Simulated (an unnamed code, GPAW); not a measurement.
# Work function of Na/W(110) at several levels

Wanted: work functions and dipole of Na/W(110).

Program: GPAW 26.7.0 and the unnamed code. Level of theory: unnamed-code plane waves; slab in vacuum with a dipole correction, relaxation; PAW set soft_1, in the first sound run; inputs show where later runs differ. Results are calculated unless marked as measured.

Most raw output is cut from this account.

### 1. Starting point

The cell holds 17 atoms: 16 W and 1 Na. Cell: a = 5.473 Å, b = 5.473 Å, c = 27.764 Å, α = 90.0°, β = 90.0°, γ = 70.5°. Vacuum lies along c.

### 2. Relaxing the atoms

The atoms are relaxed first, since the surface dipole, and with it the work function, follows the positions of the outer layers. The lowest 8 atoms are held at bulk positions and keep their forces.

input.yaml

```yaml
crystal:
  lattice:
    - [4.4689148571, -3.16, 0.0]
    - [4.4689148571, 3.16, 0.0]
    - [0.0, 0.0, 27.7635579009]
  atoms:
    - { symbol: W, position: [0.0, 0.0, 0.3241659456] }
    - { symbol: W, position: [0.25, 0.25, 0.4046476128] }
    - { symbol: W, position: [0.0, 0.0, 0.4851292801] }
    - { symbol: W, position: [0.25, 0.25, 0.5656109473] }
    - { symbol: W, position: [0.0, 0.5, 0.3241659456] }
    - { symbol: W, position: [0.25, 0.75, 0.4046476128] }
    - { symbol: W, position: [0.0, 0.5, 0.4851292801] }
    - { symbol: W, position: [0.25, 0.75, 0.5656109473] }
    - { symbol: W, position: [0.5, 0.0, 0.3241659456] }
    - { symbol: W, position: [0.75, 0.25, 0.4046476128] }
    - { symbol: W, position: [0.5, 0.0, 0.4851292801] }
    - { symbol: W, position: [0.75, 0.25, 0.5656109473] }
    - { symbol: W, position: [0.5, 0.5, 0.3241659456] }
    - { symbol: W, position: [0.75, 0.75, 0.4046476128] }
    - { symbol: W, position: [0.5, 0.5, 0.4851292801] }
    - { symbol: W, position: [0.75, 0.75, 0.5656109473] }
    - { symbol: Na, position: [0.0, 0.0, 0.6758340544] }
kpoints:
  mp_grid: { grid: [6, 6, 1] }
hamiltonian:
  xc: pbe
  pseudopotentials: { kind: paw, paw: { folder: soft_1 } }
scf:
  occupations: { method: fermi_dirac, width: 0.1 }
efield:
  axis: 3
  dipole_correction: true
  ramp_width: 0.05
relax:
  f_tol: 0.02
  max_steps: 60
  constraints: [{ sites: [0, 1, 4, 5, 8, 9, 12, 13] }]
output:
  write_potential: true
  write_density: true
  volumetric_format: npy
```

Command:

```bash
$ dft run input.yaml --threads 4 --pin off --max-ram 8192MiB --backend cpu --events-out ev --progress --plain --runs-dir out
```

The job ended after 5.2 min (4 threads of Arm Neoverse V1, shared host; peak memory 2.6 GiB).

The steps of the relaxation:

```
step  energy less that of the first step (eV)  largest force component (eV/Å)
   1                                   0.0000                          0.6649
   2                                   0.0268                          1.0819
   3                                  -0.0641                          0.6071
   4                                  -0.1263                          0.4743
   5                                  -0.1784                          0.1946
   6                                  -0.1883                          0.0153
   7                                  -0.1883                          0.0153
```

Relaxation step 2 was tried and not accepted.

The run keeps the 4 symmetry operations that it works with, so distortions that break them were not tested.

The atoms that moved most (Å):

| atom | dx | dy | dz | length |
| --- | --- | --- | --- | --- |
| Na17 | 0.000 | 0.000 | -0.386 | 0.386 |
| W7 | 0.000 | 0.000 | 0.034 | 0.034 |
| W11 | 0.000 | 0.000 | 0.034 | 0.034 |
| W3 | 0.000 | 0.000 | 0.033 | 0.033 |
| W16 | 0.008 | 0.000 | 0.025 | 0.026 |
| W4 | -0.008 | 0.000 | 0.025 | 0.026 |
| W15 | 0.000 | 0.000 | 0.024 | 0.024 |
| W12 | 0.000 | 0.014 | -0.010 | 0.017 |

Numbers from this step:

```
free energy             : -167650.6317 eV
smearing term TS        : 0.4122 eV
symmetry operations     : 4
upper work function     : 1.817 eV
lower work function     : 4.893 eV
dipole along the normal : 0.4801 e·Å
dipole field            : 0.1108 V/Å
vacuum level above      : 7.077 eV
vacuum level below      : 10.15 eV
```

The electrostatic potential energy of an electron (with the applied field's), less the Fermi level, planar mean oscillates, so the rows of the table below give means over windows of 1 Å about each position, cut where the curve ends. Its maxima inside the range that stand out by 2 % of the span (Å: eV): 1.9: 4.89, 10.1: -2.73, 12.4: -2.77, 14.6: -2.97, 17.5: 2.72. Its minima: 9.0: -18.3, 11.3: -18.8, 13.4: -18.7, 15.8: -18.2, 18.4: -1.27.

The electrostatic potential energy of an electron (with the applied field's), less the Fermi level, planar mean by z; means over each step:

z (Å), electrostatic potential energy of an electron (with the applied field's), less the Fermi level, planar mean (eV) and a bar from the least value:
```
        0        3.9 #############################
        1        4.8 ##############################
        2        4.9 ##############################
        3        4.9 ##############################
        4        4.9 ##############################
        5        4.9 ##############################
        6        4.8 ##############################
        7        4.1 #############################
        8       -3.1 ###################
        9      -16.5 
       10       -6.1 ###############
       11      -15.8 #
       12       -8.4 ###########
       13      -12.4 ######
       14      -12.5 ######
       15       -9.1 ##########
       16      -14.8 ##
       17        0.4 ########################
       18        0.6 ########################
       19        0.5 ########################
       20        1.6 #########################
       21        1.8 ##########################
       22        1.8 ##########################
       23        1.8 ##########################
       24        1.8 ##########################
       25        1.8 ##########################
       26        1.8 ##########################
       27        2.0 ##########################
```

The valence density, planar mean oscillates, so the rows of the table below give means over windows of 2.31 Å about each position, cut where the curve ends. Its maxima inside the range that stand out by 2 % of the span (Å: e/Å³): 9.0: 1.54, 11.3: 1.53, 13.4: 1.53, 15.8: 1.54, 18.4: 0.426. Its minima: 10.1: 0.353, 12.4: 0.340, 14.6: 0.363, 17.6: 0.0520.

Table of valence density, planar mean by z; means over each step:

| z (Å) | valence density, planar mean (e/Å³) |
| --- | --- |
| 3.46 | 9.9e-6 |
| 5.77 | 0.00294 |
| 8.08 | 0.581 |
| 10.39 | 0.901 |
| 12.70 | 0.882 |
| 15.01 | 0.906 |
| 17.32 | 0.251 |
| 19.63 | 0.0480 |
| 21.94 | 1.7e-4 |
| 24.25 | 4.7e-6 |

The relaxation lowered the energy of the cell by 0.188 eV.

### 3. Plane waves, PBE

With the geometry fixed, the planar mean of the potential gives the vacuum level on each side.

This step: GPAW, PAW setups; slab in vacuum (GPAW 26.7.0).

run.py

```python
import json
import numpy as np
from ase import Atoms
from gpaw import GPAW, PW

slab = Atoms(
    ['W', 'W', 'W', 'W', 'W', 'W', 'W', 'W', 'W', 'W', 'W', 'W', 'W', 'W', 'W', 'W', 'Na'],
    positions=[
        [0.00000, 0.00000, 9.00000],
        [2.23446, 0.00000, 11.23446],
        [-0.00000, 0.00000, 13.50203],
        [2.22615, 0.00000, 15.72788],
        [2.23446, 1.58000, 9.00000],
        [4.46891, 1.58000, 11.23446],
        [2.23446, 1.58000, 13.50324],
        [4.46891, 1.56558, 15.69361],
        [2.23446, -1.58000, 9.00000],
        [4.46891, -1.58000, 11.23446],
        [2.23446, -1.58000, 13.50324],
        [4.46891, -1.56558, 15.69361],
        [4.46891, 0.00000, 9.00000],
        [6.70337, 0.00000, 11.23446],
        [4.46891, 0.00000, 13.49287],
        [6.71168, -0.00000, 15.72788],
        [-0.00000, -0.00000, 18.37711]],
    cell=[[4.46891, -3.16, 0.0], [4.46891, 3.16, 0.0], [0.0, 0.0, 27.76356]],
    pbc=[True, True, False])

slab.calc = GPAW(mode=PW(400), xc='PBE', kpts={'size': (6, 6, 1), 'gamma': True},
                 occupations={'name': 'fermi-dirac', 'width': 0.1}, nbands='160%',
                 convergence={'density': 1e-05}, maxiter=200,
                 poissonsolver={'dipolelayer': 'xy'},
                 symmetry={'tolerance': 1e-3}, txt='slab.txt')
result = {}
energy = slab.get_potential_energy()
fermi = slab.calc.get_fermi_level()
v = slab.calc.get_electrostatic_potential().mean((0, 1)) - fermi
n = slab.calc.get_pseudo_density().mean((0, 1))
L = slab.cell[2, 2]
z = np.arange(len(v)) * L / len(v)
low, high = slab.positions[:, 2].min(), slab.positions[:, 2].max()
below, above = np.interp([low - 6.8, high + 6.8], z, v)
slopes = [np.interp(x, z, np.gradient(v, z)) for x in (low - 6.8, high + 6.8)]
eps = np.array([[slab.calc.get_eigenvalues(k, s) for k in range(len(slab.calc.get_ibz_k_points()))]
                for s in range(slab.calc.get_number_of_spins())]) - fermi
top, bottom = eps[eps < 0].max(), eps[eps > 0].min()
dipole = slab.get_dipole_moment()[2]
print(f'energy {energy:.4f} eV, Fermi level {fermi:.4f} eV, dipole {dipole:.5f} e A')
print(f'potential 6.8 A off the faces, from the Fermi level: lower {below:.4f} eV, upper {above:.4f} eV')
print(f'slope of the potential there: lower {slopes[0]:.5f}, upper {slopes[1]:.5f} eV/A')
print(f'nearest levels on the mesh: {top:.4f} and {bottom:.4f} eV')
print('magnetic moment', round(slab.get_magnetic_moment(), 3))
result.update(energy=energy, fermi=fermi, dipole=dipole, below=below, above=above, slopes=slopes, edges=[top, bottom],
              z=z.tolist(), v=v.tolist(), n=n.tolist(), positions=slab.positions.tolist(),
              forces=slab.get_forces(apply_constraint=False).tolist(), moments=slab.get_magnetic_moments().tolist())
json.dump(result, open('result.json', 'w'))
```

Command:

```bash
$ OMP_NUM_THREADS=1 OPENBLAS_NUM_THREADS=1 python run.py
```

Numbers from this step:

* dipole along the normal: 0.4812 e·Å
* levels nearest the Fermi level on the mesh: -0.01122, 0.003594 eV from the Fermi level
* upper work function: 1.816 eV
* lower work function: 4.897 eV

The electrostatic potential energy of an electron (without an applied field's), less the Fermi level, planar mean oscillates, so the rows of the table below give means over windows of 1 Å about each position, cut where the curve ends. Its maxima inside the range that stand out by 2 % of the span (Å: eV): 1.3: 4.90, 10.1: -2.75, 12.3: -2.63, 14.6: -2.95, 17.5: 2.72. Its minima: 9.0: -29.1, 11.2: -29.8, 13.5: -29.8, 15.7: -29.2, 18.5: 0.347.

Electrostatic potential energy of an electron (without an applied field's), less the Fermi level, planar mean against z; means over each step:

```
z (Å)  electrostatic potential energy of an electron (without an applied field's), less the Fermi level, planar mean (eV)
    0                                                                                                                4.32
    1                                                                                                                4.90
    2                                                                                                                4.90
    3                                                                                                                4.90
    4                                                                                                                4.90
    5                                                                                                                4.89
    6                                                                                                                4.83
    7                                                                                                                4.14
    8                                                                                                               -3.10
    9                                                                                                               -23.6
   10                                                                                                               -5.99
   11                                                                                                               -22.1
   12                                                                                                               -9.47
   13                                                                                                               -16.0
   14                                                                                                               -16.1
   15                                                                                                               -10.6
   16                                                                                                               -20.5
   17                                                                                                               0.447
   18                                                                                                                1.49
   19                                                                                                               0.972
   20                                                                                                                1.64
   21                                                                                                                1.78
   22                                                                                                                1.81
   23                                                                                                                1.81
   24                                                                                                                1.82
   25                                                                                                                1.82
   26                                                                                                                1.82
   27                                                                                                                1.85
```

The pseudo valence density, planar mean oscillates, so the rows of the table below give means over windows of 2.26 Å about each position, cut where the curve ends. Its maxima inside the range that stand out by 2 % of the span (Å: e/Å³): 9.0: 1.84, 11.3: 1.81, 13.6: 1.81, 15.6: 1.81, 18.3: 0.300. Its minima: 10.1: 0.356, 12.3: 0.339, 14.6: 0.365, 17.7: 0.0550.

The pseudo valence density, planar mean by z; means over each step:

z (Å), pseudo valence density, planar mean (e/Å³) and a bar:
```
     3.39       0.00 
     5.65       0.00 
     7.91       0.47 ###############
    10.17       0.90 #############################
    12.43       0.87 #############################
    14.69       0.91 ##############################
    16.95       0.38 ############
    19.21       0.08 ###
    21.47       0.00 
    23.73       0.00
```

Force by atom:

```
atom  x (eV/Å)  y (eV/Å)  z (eV/Å)   size
  W1     0.000     0.000     0.380  0.380
  W2    -0.002     0.000    -0.356  0.356
  W3     0.000     0.000     0.006  0.006
  W4     0.004     0.000    -0.011  0.011
  W5     0.000     0.000     0.386  0.386
  W6     0.000     0.018    -0.380  0.381
  W7     0.000     0.000     0.007  0.007
  W8     0.000    -0.014    -0.015  0.021
  W9     0.000     0.000     0.386  0.386
 W10     0.000    -0.018    -0.380  0.381
 W11     0.000     0.000     0.007  0.007
 W12     0.000     0.014    -0.015  0.021
 W13     0.000     0.000     0.386  0.386
 W14     0.002     0.000    -0.356  0.356
 W15     0.000     0.000     0.006  0.006
 W16    -0.004     0.000    -0.011  0.011
Na17     0.000     0.000    -0.018  0.018
```

The potential is flat to 0.001 eV/Å where it is read, so the vacuum is wide enough. The geometry is the other program's minimum; here the largest force on a free atom is 0.021 eV/Å.

### 4. Self-consistent run: xc = "revPBE"

The same geometry under revPBE, to see how far the functional moves the levels against the vacuum.

Changes to run.py since step 3:

```diff
@@ -28,3 +28,3 @@
 
-slab.calc = GPAW(mode=PW(400), xc='PBE', kpts={'size': (6, 6, 1), 'gamma': True},
+slab.calc = GPAW(mode=PW(400), xc='revPBE', kpts={'size': (6, 6, 1), 'gamma': True},
                  occupations={'name': 'fermi-dirac', 'width': 0.1}, nbands='160%',
```

Numbers from this step:

```
dipole along the normal                    : 0.4853 e·Å
levels nearest the Fermi level on the mesh : -0.01273, 0.009869 eV from the Fermi level
upper work function                        : 1.678 eV
lower work function                        : 4.785 eV
```

The electrostatic potential energy of an electron (without an applied field's), less the Fermi level, planar mean oscillates, so the rows of the table below give means over windows of 1 Å about each position, cut where the curve ends. Its maxima inside the range that stand out by 2 % of the span (Å: eV): 1.3: 4.79, 10.1: -2.82, 12.3: -2.69, 14.6: -3.02, 17.5: 2.63. Its minima: 9.0: -29.2, 11.2: -29.8, 13.5: -29.8, 15.7: -29.3, 18.5: 0.228.

Table of electrostatic potential energy of an electron (without an applied field's), less the Fermi level, planar mean by z; means over each step:

z (Å), electrostatic potential energy of an electron (without an applied field's), less the Fermi level, planar mean (eV) and a bar from the least value:
```
        0        4.2 #############################
        1        4.8 ##############################
        2        4.8 ##############################
        3        4.8 ##############################
        4        4.8 ##############################
        5        4.8 ##############################
        6        4.7 ##############################
        7        4.0 #############################
        8       -3.2 ######################
        9      -23.7 
       10       -6.1 ###################
       11      -22.2 ##
       12       -9.5 ###############
       13      -16.1 ########
       14      -16.2 ########
       15      -10.7 ##############
       16      -20.6 ###
       17        0.4 #########################
       18        1.4 ##########################
       19        0.8 ##########################
       20        1.5 ###########################
       21        1.6 ###########################
       22        1.7 ###########################
       23        1.7 ###########################
       24        1.7 ###########################
       25        1.7 ###########################
       26        1.7 ###########################
       27        1.7 ###########################
```

The pseudo valence density, planar mean oscillates, so the rows of the table below give means over windows of 2.26 Å about each position, cut where the curve ends. Its maxima inside the range that stand out by 2 % of the span (Å: e/Å³): 9.0: 1.84, 11.3: 1.81, 13.6: 1.81, 15.6: 1.81, 18.3: 0.300. Its minima: 10.1: 0.356, 12.3: 0.339, 14.6: 0.365, 17.7: 0.0549.

Table of pseudo valence density, planar mean by z; means over each step:

| z (Å) | pseudo valence density, planar mean (e/Å³) |
| --- | --- |
| 3.39 | 8.5e-6 |
| 5.65 | 0.00206 |
| 7.91 | 0.470 |
| 10.17 | 0.896 |
| 12.43 | 0.873 |
| 14.69 | 0.914 |
| 16.95 | 0.379 |
| 19.21 | 0.0847 |
| 21.47 | 3.4e-4 |
| 23.73 | 1.2e-5 |

Force by atom:

```
atom  x (eV/Å)  y (eV/Å)  z (eV/Å)   size
  W1     0.000     0.000     0.242  0.242
  W2    -0.002     0.000    -0.353  0.353
  W3     0.000     0.000    -0.009  0.009
  W4     0.011     0.000     0.118  0.119
  W5     0.000     0.000     0.246  0.246
  W6     0.000     0.020    -0.379  0.379
  W7     0.000     0.000    -0.005  0.005
  W8     0.000    -0.027     0.092  0.096
  W9     0.000     0.000     0.246  0.246
 W10     0.000    -0.020    -0.379  0.379
 W11     0.000     0.000    -0.005  0.005
 W12     0.000     0.027     0.092  0.096
 W13     0.000     0.000     0.248  0.248
 W14     0.002     0.000    -0.353  0.353
 W15     0.000     0.000    -0.003  0.003
 W16    -0.011     0.000     0.118  0.119
Na17     0.000     0.000     0.076  0.076
```

The upper face's work function is 1.678 eV, against 1.816 eV in the first plane-wave PBE run at this geometry.

### 5. Self-consistent run: xc = "RPBE"

The same geometry under RPBE, to see how far the functional moves the levels against the vacuum.

Changes to run.py since step 4:

```diff
@@ -28,3 +28,3 @@
 
-slab.calc = GPAW(mode=PW(400), xc='revPBE', kpts={'size': (6, 6, 1), 'gamma': True},
+slab.calc = GPAW(mode=PW(400), xc='RPBE', kpts={'size': (6, 6, 1), 'gamma': True},
                  occupations={'name': 'fermi-dirac', 'width': 0.1}, nbands='160%',
```

Numbers from this step:

| Property | Result |
| --- | --- |
| dipole along the normal | 0.4750 e·Å |
| levels nearest the Fermi level on the mesh | -0.01317, 0.01057 eV from the Fermi level |
| upper work function | 1.729 eV |
| lower work function | 4.770 eV |

The upper face's work function is 1.729 eV, against 1.816 eV in the first plane-wave PBE run at this geometry.

(Part 1 of 2 ends here.)

[Logs are printed without paths, hosts, clocks, repeated set-up lines and the standing remarks that a program may print on its own settings, such as how far it seeks lower states.]

[Hosts, paths, dates, database ids (printed as entryN), source tags and the programs' standing remarks are cut or masked in the printed files.]
